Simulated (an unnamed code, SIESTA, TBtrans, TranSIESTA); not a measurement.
# Li chain with one B atom in line: electron transport

Aim: how much does the transmission of Li chain with one B atom in line hang on the level of theory, and what does each level cost? The current runs along the third cell vector; the first and last atoms are layers of the leads.

Main program and level: SIESTA 5.4.2, TranSIESTA 5.4.2, TBtrans 5.4.2 and the unnamed code; PBE, numerical atomic orbitals (DZP), PseudoDojo norm-conserving files converted to PSML; other levels are named step by step, in the first sound run; inputs show where later runs differ.

**1. The structure**

The cell holds 11 atoms: 10 Li and 1 B. Cell: a = 9.000 Å, b = 9.000 Å, c = 30.859 Å, α = 90.0°, β = 90.0°, γ = 90.0°. Regions: left electrode layer, 3 atoms (3 Li); scattering region, 5 atoms (4 Li and 1 B); right electrode layer, 3 atoms (3 Li). Vacuum lies along a and b. The structure's axis is c.

As a file:

```xyz
11
Lattice="9.0000 0.0000 0.0000 0.0000 9.0000 0.0000 0.0000 0.0000 30.8592" Properties=species:S:1:pos:R:3
Li    4.5000    4.5000    1.4750
Li    4.5000    4.5000    4.4250
Li    4.5000    4.5000    7.3750
Li    4.5000    4.5000   10.3250
Li    4.5000    4.5000   13.2750
B     4.5000    4.5000   15.4296
Li    4.5000    4.5000   17.5842
Li    4.5000    4.5000   20.5342
Li    4.5000    4.5000   23.4842
Li    4.5000    4.5000   26.4342
Li    4.5000    4.5000   29.3842
```

**2. One principal layer of the lead**

The half-infinite leads enter through self-energies, which come from the Hamiltonian of one bulk principal layer. This run also gives the lead's Fermi level, to which the junction is matched.

ELEC.fdf reads:

```
SystemLabel ELEC
NumberOfAtoms 3
NumberOfSpecies 2
%block ChemicalSpeciesLabel
  1 3 Li
  2 5 B
%endblock ChemicalSpeciesLabel
LatticeConstant 1.0 Ang
%block LatticeVectors
  9.000000 0.000000 0.000000
  0.000000 9.000000 0.000000
  0.000000 0.000000 8.850000
%endblock LatticeVectors
AtomicCoordinatesFormat Ang
%block AtomicCoordinatesAndAtomicSpecies
  4.500000 4.500000 1.475000 1
  4.500000 4.500000 4.425000 1
  4.500000 4.500000 7.375000 1
%endblock AtomicCoordinatesAndAtomicSpecies
XC.Functional GGA
XC.Authors PBE
PAO.BasisSize DZP
PAO.EnergyShift 0.01 Ry
PAO.SplitNorm 0.15
Mesh.Cutoff 300 Ry
ElectronicTemperature 300 K
Spin non-polarized
MaxSCFIterations 200
SCF.MustConverge true
SCF.DM.Tolerance 0.0001
SCF.H.Tolerance 0.001 eV
SCF.Mixer.Method Pulay
SCF.Mixer.Weight 0.1
SCF.Mixer.History 10
WriteMullikenPop 1
PAO.Polarization.NonPerturbative true
%block kgrid.MonkhorstPack
  1 0 0 0.0
  0 1 0 0.0
  0 0 34 0.0
%endblock kgrid.MonkhorstPack
Diag.ParallelOverK true
TS.HS.Save true
TS.DE.Save true
```

Launch:

```console
OMP_NUM_THREADS=1 mpirun -n 2 siesta ELEC.fdf > dzp.lead.out
```

Output:

```text
[set-up: chosen lines alone; mixer, timer, moment and ruler lines and repeats of a warning are left out throughout]
                           *  WELCOME TO SIESTA  *
reinit: Reading from file ELEC.fdf
reinit: System Label: ELEC
Semicore shell(s) with  2 electrons included in the valence for Li
%block PAO.Basis                 # Define Basis set
# WARNING: This information might be incomplete!
Li                    3                    # Species label, number of l-shells
 n=1   0   1                         # n, l, Nzeta
   2.447
   1.000
 n=2   0   2                         # n, l, Nzeta
   8.986      6.783
   1.000      1.000
 n=2   1   1                         # n, l, Nzeta
   8.986
   1.000
B                     3                    # Species label, number of l-shells
 n=2   0   2                         # n, l, Nzeta
   5.254      3.670
   1.000      1.000
 n=2   1   2                         # n, l, Nzeta
   6.393      4.475
   1.000      1.000
 n=3   2   1                         # n, l, Nzeta
   6.393
   1.000
%endblock PAO.Basis
siesta: System type = bulk
initatomlists: Number of atoms, orbitals, and projectors:      3    18    24
redata: Spin configuration                          = none
redata: Mesh Cutoff                                 =   300.0000 Ry
redata: Max. number of SCF Iter                     =      200
Total number of electrons:     9.000000
siesta: k-grid: Number of k-points = 18
Attempting to read DM from file... Failed...
InitMesh: MESH = 96 x 96 x 96 = 884736
InitMesh: Mesh cutoff (required, used) =   300.000   314.456 Ry
[...]
iscf     Eharris(eV)        E_KS(eV)     FreeEng(eV)     dDmax    Ef(eV) dHmax(eV)
   scf:    1     -584.831378     -584.169948     -584.174345  0.687006 -3.631096  0.325367
   scf:    2     -584.170053     -584.170001     -584.174397  0.000983 -3.605451  0.290753
   scf:    3     -584.170430     -584.170219     -584.174610  0.008578 -3.385105  0.006179
   scf:    4     -584.170216     -584.170218     -584.174611  0.000112 -3.385257  0.001193
   scf:    5     -584.170218     -584.170218     -584.174611  0.000023 -3.384618  0.000297
SCF Convergence by DM+H criterion
max |DM_out - DM_in|         :     0.0000228468
max |H_out - H_in|      (eV) :     0.0002968808
SCF cycle converged after 5 iterations
[...]
siesta: E_KS(eV) =             -584.1702
[...]
Max    0.000000    constrained
[...]
siesta: Final energy (eV):
siesta:  Band Struct. =    -320.157019
siesta:       Kinetic =     422.618647
siesta:       Hartree =     266.096649
siesta:         Edftu =       0.000000
siesta:       Eso     =       0.000000
siesta:    Ext. field =       0.000000
siesta:         Exch. =    -125.861397
siesta:         Corr. =      -6.284397
siesta:     Bulk bias =       0.000000
siesta:   Exch.-corr. =    -132.145794
siesta:  Ion-electron =   -1105.179674
siesta:       Ion-ion =     -35.560045
siesta:       Ekinion =       0.000000
siesta: D3 dispersion =       0.000000
siesta:         Total =    -584.170218
siesta:         Fermi =      -3.384618
[...]
WARNING: BASIS_ENTHALPY and BASIS_HARRIS_ENTHALPY files are deprecated. They will be removed in future releases.
[...]
Mulliken Atomic Populations:
Atom #   charge [q] valence [e]  Species
     1     0.000000    3.000000  Li
     2     0.000000    3.000000  Li
     3    -0.000000    3.000000  Li
--------------------
 Total    -0.000000
[...]
Job completed
Job completed
```

The job ended after 4.5 s (2 MPI ranks of Arm Neoverse V2, shared host; peak memory 0.46 GiB).

Numbers from this step:

```
free energy                                    : -584.1746 eV
Fermi energy                                   : -3.385 eV
orbitals                                       : 18
largest coupling past the next principal layer : 0 eV
```

SIESTA lists orbital radii in bohr. The longest on the lead's atoms, 8.99 bohr, is 4.76 Å, so two such orbitals overlap up to 9.51 Å; the nearest atoms of layers two apart are 11.80 Å apart. The projectors of the pseudopotentials let the Hamiltonian reach a little farther than the overlap.

A principal layer may touch only the next one. The stored Hamiltonian has no element past the next layer.

**3. The junction at zero bias, case PBE, DZP**

This step: PBE, numerical atomic orbitals (DZP), PseudoDojo norm-conserving files converted to PSML; open system by non-equilibrium Green functions (TranSIESTA 5.4.2).

Now the junction itself. A periodic cycle gives a start, then the density is found from Green functions with open boundaries, summed on a complex contour that starts below the deepest valence shell.

DEV.fdf reads:

```
SystemLabel DEV
NumberOfAtoms 11
NumberOfSpecies 2
%block ChemicalSpeciesLabel
  1 3 Li
  2 5 B
%endblock ChemicalSpeciesLabel
LatticeConstant 1.0 Ang
%block LatticeVectors
  9.000000 0.000000 0.000000
  0.000000 9.000000 0.000000
  0.000000 0.000000 30.859200
%endblock LatticeVectors
AtomicCoordinatesFormat Ang
%block AtomicCoordinatesAndAtomicSpecies
  4.500000 4.500000 1.475000 1
  4.500000 4.500000 4.425000 1
  4.500000 4.500000 7.375000 1
  4.500000 4.500000 10.325000 1
  4.500000 4.500000 13.275000 1
  4.500000 4.500000 15.429600 2
  4.500000 4.500000 17.584200 1
  4.500000 4.500000 20.534200 1
  4.500000 4.500000 23.484200 1
  4.500000 4.500000 26.434200 1
  4.500000 4.500000 29.384200 1
%endblock AtomicCoordinatesAndAtomicSpecies
XC.Functional GGA
XC.Authors PBE
PAO.BasisSize DZP
PAO.EnergyShift 0.01 Ry
PAO.SplitNorm 0.15
Mesh.Cutoff 300 Ry
ElectronicTemperature 300 K
Spin non-polarized
MaxSCFIterations 200
SCF.MustConverge true
SCF.DM.Tolerance 0.002
SCF.H.Tolerance 0.03 eV
TS.SCF.DM.Tolerance 0.0001
TS.SCF.H.Tolerance 2.205e-04 Ry
SCF.Mixer.Method Pulay
SCF.Mixer.Weight 0.1
SCF.Mixer.History 10
WriteMullikenPop 1
PAO.Polarization.NonPerturbative true
%block kgrid.MonkhorstPack
  1 0 0 0.0
  0 1 0 0.0
  0 0 5 0.0
%endblock kgrid.MonkhorstPack
%block TS.Elecs
  Left
  Right
%endblock TS.Elecs
%block TS.Elec.Left
  HS ELEC.TSHS
  DM-init bulk
  chemical-potential Left
  semi-inf-direction -A3
  electrode-position 1
  bulk true
  Eta 0.0001 eV
  Out-of-core true
  tbt.Out-of-core false
%endblock TS.Elec.Left
%block TS.Elec.Right
  HS ELEC.TSHS
  DM-init bulk
  chemical-potential Right
  semi-inf-direction +A3
  electrode-position end -1
  bulk true
  Eta 0.0001 eV
  Out-of-core true
  tbt.Out-of-core false
%endblock TS.Elec.Right
%block TS.ChemPots
  Left
  Right
%endblock TS.ChemPots
%block TS.ChemPot.Left
  mu V/2
  contour.eq
    begin
      C-Left
      T-Left
    end
%endblock TS.ChemPot.Left
%block TS.Contour.C-Left
  part circle
  from -70.0 eV + V/2 to -10 kT + V/2
  points 40
  method g-legendre
%endblock TS.Contour.C-Left
%block TS.Contour.T-Left
  part tail
  from prev to inf
  points 10
  method g-fermi
%endblock TS.Contour.T-Left
%block TS.ChemPot.Right
  mu -V/2
  contour.eq
    begin
      C-Right
      T-Right
    end
%endblock TS.ChemPot.Right
%block TS.Contour.C-Right
  part circle
  from -70.0 eV - V/2 to -10 kT - V/2
  points 40
  method g-legendre
%endblock TS.Contour.C-Right
%block TS.Contour.T-Right
  part tail
  from prev to inf
  points 10
  method g-fermi
%endblock TS.Contour.T-Right
TS.Elecs.Neglect.Principal true
TS.Contours.Eq.Pole 2.5 eV
%block TS.Contours.nEq
  neq
%endblock TS.Contours.nEq
%block TS.Contour.nEq.neq
  part line
  from -|V|/2 - 5 kT to |V|/2 + 5 kT
  delta 0.02 eV
  method mid-rule
%endblock TS.Contour.nEq.neq
SaveElectrostaticPotential true
DM.UseSaveDM true
SolutionMethod transiesta
TS.Voltage 0 eV
TS.SCF.dQ.Converge false
TS.Contours.nEq.Eta 0.005 eV
```

Launch:

```console
OMP_NUM_THREADS=1 mpirun -n 2 siesta DEV.fdf > dzp.scf0.out
```

Output:

```text
[set-up: chosen lines alone; mixer, timer, moment and ruler lines and repeats of a warning are left out throughout]
                           *  WELCOME TO SIESTA  *
reinit: Reading from file DEV.fdf
reinit: System Label: DEV
Semicore shell(s) with  2 electrons included in the valence for Li
# WARNING: This information might be incomplete!
siesta: System type = bulk
initatomlists: Number of atoms, orbitals, and projectors:     11    73    88
redata: Spin configuration                          = none
redata: Mesh Cutoff                                 =   300.0000 Ry
redata: Max. number of SCF Iter                     =      200
Total number of electrons:    33.000000
siesta: k-grid: Number of k-points = 3
ts: Voltage                                         =    0.0000 Volts
ts: Electronic temperature                          =  300.000000 K
ts: Solution method                                 =    BTD
ts:           >> Electrodes <<
ts: >> Left
ts:   Semi-infinite direction for electrode         = negative wrt. E3
ts:   Chemical shift                                =    0.000000 eV
ts:   Electronic temperature                        =  300.000000 K
ts:   Bulk H, S in electrode region                 =    T
ts: >> Right
ts:   Semi-infinite direction for electrode         = positive wrt. E3
ts:   Chemical shift                                =    0.000000 eV
ts:   Electronic temperature                        =  300.000000 K
ts:   Bulk H, S in electrode region                 =    T
ts:            >> Residual contour <<
ts:    Number of poles                              =   16
ts:          >> Equilibrium contour <<
 Left principal cell is perfect!
 Right principal cell is perfect!
Attempting to read DM, EDM from TSDE file... Failed...
Attempting to read DM from file... Failed...
transiesta: Initialization run using siesta
InitMesh: MESH = 96 x 96 x 324 = 2985984
InitMesh: Mesh cutoff (required, used) =   300.000   304.665 Ry
[...]
iscf     Eharris(eV)        E_KS(eV)     FreeEng(eV)     dDmax    Ef(eV) dHmax(eV)
   scf:    1    -1795.650623    -1946.850002    -1946.887408  1.149144 -4.099958 58.047586
   scf:    2    -1690.036612    -1950.949604    -1950.985638  1.152497 -2.242468 56.056086
   scf:    3    -2037.092671    -2003.230123    -2003.250008  0.264850 -3.146514 29.353953
   scf:    4    -2028.860504    -2021.618059    -2021.647100  0.349041 -3.505321  6.382956
   scf:    5    -2022.449818    -2022.072217    -2022.102437  0.020014 -3.498871  4.602090
   scf:    6    -2022.523897    -2022.546313    -2022.598661  0.060738 -3.484101  0.698954
   scf:    7    -2015.155440    -2020.079000    -2020.142408  0.242817 -3.549309 10.498502
   scf:    8    -2019.113283    -2022.110821    -2022.141696  0.300629 -3.389266  4.541799
   scf:    9    -2021.617531    -2021.877093    -2021.904471  0.016054 -3.365899  5.673897
   scf:   10    -2021.891464    -2021.884288    -2021.911708  0.000338 -3.366324  5.641393
   scf:   11    -2022.574646    -2022.566587    -2022.623092  0.091948 -3.390761  0.147015
   scf:   12    -2020.760902    -2021.962307    -2021.991804  0.090013 -3.337648  5.296162
   scf:   13    -2022.455499    -2022.227485    -2022.265132  0.017646 -3.348192  3.942732
   scf:   14    -2021.790831    -2022.021113    -2022.051832  0.015814 -3.341170  5.017419
   scf:   15    -2022.329832    -2022.182378    -2022.218707  0.012605 -3.346109  4.203440
   scf:   16    -2022.071342    -2022.127751    -2022.162243  0.004561 -3.343676  4.493454
   scf:   17    -2022.658113    -2022.562094    -2022.617383  0.078433 -3.368937  0.609510
   scf:   18    -2022.524285    -2022.545676    -2022.599185  0.009367 -3.366190  1.076556
   scf:   19    -2021.681831    -2022.322591    -2022.387984  0.091815 -3.395060  3.194633
   scf:   20    -2022.648482    -2022.549958    -2022.610079  0.051876 -3.379099  0.825743
   scf:   21    -2022.574740    -2022.566463    -2022.624755  0.012541 -3.375440  0.225724
   scf:   22    -2022.562207    -2022.564495    -2022.623188  0.002739 -3.376462  0.343749
   scf:   23    -2022.558388    -2022.561633    -2022.620724  0.002658 -3.377135  0.473420
   scf:   24    -2022.569562    -2022.568467    -2022.625926  0.010589 -3.373979  0.027367
[... further lines left out ...]
ts-q:    14.436     8.485     0.540     8.485     0.540  0.903E-03
ts-scf:    3    -2105.265026    -2107.197874    -2107.197874  0.164304 -3.374174  0.112879
ts-q:    14.433     8.485     0.540     8.485     0.540 -0.202E-02
ts-scf:    4    -2107.165704    -2107.181841    -2107.181841  0.001084 -3.374174  0.132765
ts-q:    14.377     8.485     0.539     8.485     0.539 -0.584E-01
ts-scf:    5    -2106.726125    -2106.965169    -2106.965169  0.015283 -3.374174  0.611442
ts-q:    14.408     8.485     0.539     8.485     0.539 -0.283E-01
ts-scf:    6    -2107.174970    -2107.070494    -2107.070494  0.008743 -3.374174  0.209973
ts-q:    14.429     8.485     0.539     8.485     0.539 -0.703E-02
ts-scf:    7    -2107.213424    -2107.142431    -2107.142431  0.005916 -3.374174  0.063255
ts-q:    14.414     8.485     0.539     8.485     0.539 -0.220E-01
ts-scf:    8    -2107.042687    -2107.093457    -2107.093457  0.003749 -3.374174  0.110511
mix: Pulay -- inversion failed, > SVD [rank/size] 4 / 7
ts-q:    14.419     8.485     0.539     8.485     0.539 -0.169E-01
ts-scf:    9    -2107.129438    -2107.111315    -2107.111315  0.000902 -3.374174  0.062353
ts-q:    14.423     8.485     0.539     8.485     0.539 -0.132E-01
ts-scf:   10    -2107.135864    -2107.123522    -2107.123522  0.001077 -3.374174  0.013272
ts-q:    14.424     8.485     0.539     8.485     0.539 -0.124E-01
ts-scf:   11    -2107.128800    -2107.126143    -2107.126143  0.000234 -3.374174  0.002755
ts-q:    14.423     8.485     0.539     8.485     0.539 -0.129E-01
ts-scf:   12    -2107.122862    -2107.124515    -2107.124515  0.000145 -3.374174  0.009439
ts-q:    14.424     8.485     0.539     8.485     0.539 -0.122E-01
ts-scf:   13    -2107.129148    -2107.126816    -2107.126816  0.000215 -3.374174  0.000158
ts-q:    14.424     8.485     0.539     8.485     0.539 -0.121E-01
ts-scf:   14    -2107.127409    -2107.127111    -2107.127111  0.000031 -3.374174  0.000771
SCF Convergence by DM+H criterion
max |DM_out - DM_in|         :     0.0000314085
max |H_out - H_in|      (eV) :     0.0007709876
     Q(TS) - Q(dev)          :    -0.0120842391
SCF cycle converged after 14 iterations
[...]
siesta: E_KS(eV) =            -2022.5891
[...]
Max    0.576722    constrained
[...]
Max    0.576722    constrained
[...]
transiesta: Charge distribution, target =     33.00000
Total charge                  [Q]  :     32.98792
Device                        [D]  :     14.42381
Left                          [E1] :     8.48522
Left                 / device [C1] :     0.53944
Right                         [E2] :     8.48522
Right                / device [C2] :     0.53944
Other                         [O]  :      0.51478
Excess charge                [dQ]  : -1.20842E-02
[...]
siesta: Final energy (eV):
siesta:  Band Struct. =   -1085.659233
siesta:       Kinetic =    1453.844125
siesta:       Hartree =     969.949424
siesta:         Edftu =       0.000000
siesta:       Eso     =       0.000000
siesta:    Ext. field =       0.000000
siesta:         Exch. =    -446.718133
siesta:         Corr. =     -23.521653
siesta:     Bulk bias =       0.000000
siesta:   Exch.-corr. =    -470.239786
siesta:  Ion-electron =   -3878.893841
siesta:       Ion-ion =     -97.249042
siesta:       Ekinion =       0.000000
siesta: D3 dispersion =       0.000000
siesta:         Total =   -2022.589120
ts:         E-dN  =       0.000000
ts:     Band Stru =    -446.684094
ts:       Kinetic =     609.140993
ts:      Ion-elec =   -3118.728700
ts:         Total =   -2107.127111
siesta:         Fermi =      -3.374174
siesta: Atomic forces (eV/Ang):
siesta:      1    0.000000    0.000000    0.001889
siesta:      2   -0.000000   -0.000000   -0.066897
siesta:      3    0.000000    0.000000    0.043381
siesta:      4   -0.000000    0.000000   -0.071441
siesta:      5   -0.000000    0.000000   -0.576722
siesta:      6    0.000000    0.000000    0.000000
siesta:      7   -0.000000    0.000000    0.576722
siesta:      8    0.000000    0.000000    0.071441
siesta:      9    0.000000   -0.000000   -0.043381
siesta:     10   -0.000000    0.000000    0.066897
siesta:     11    0.000000   -0.000000   -0.001889
siesta: ----------------------------------------
siesta:    Tot    0.000000    0.000000    0.000000
[...]
WARNING: BASIS_ENTHALPY and BASIS_HARRIS_ENTHALPY files are deprecated. They will be removed in future releases.
[...]
Mulliken Atomic Populations:
Atom #   charge [q] valence [e]  Species
     1     0.000000    3.000000  Li
     2     0.003548    2.996452  Li
     3    -0.015881    3.015881  Li
     4     0.045522    2.954478  Li
     5    -0.024095    3.024095  Li
     6    -0.006102    3.006102  B
     7    -0.024095    3.024095  Li
     8     0.045522    2.954478  Li
     9    -0.015881    3.015881  Li
    10     0.003548    2.996452  Li
    11     0.000000    3.000000  Li
--------------------
 Total     0.012084
dhscf: Vacuum level (max, mean) =   -0.093502   -0.138678 eV
[...]
Job completed
Job completed
```

Wall time 61 s (2 MPI ranks); peak memory 0.77 GiB.

This step gave:

```yaml
orbitals: 73
excess_charge_of_the_open_region: -0.0121 e
```

The open region is not held to a fixed charge; it ends 0.012 electron under neutrality, which is small.

(Part 1 of 4 ends here.)

[Logs are printed without paths, hosts, clocks, repeated set-up lines and the standing remarks that a program may print on its own settings, such as how far it seeks lower states.]

[Hosts, paths, dates, database ids (printed as entryN), source tags and the programs' standing remarks are cut or masked in the printed files.]

[The hand estimate by Mott's formula is printed only where it lies within 25 % of the full integral.]
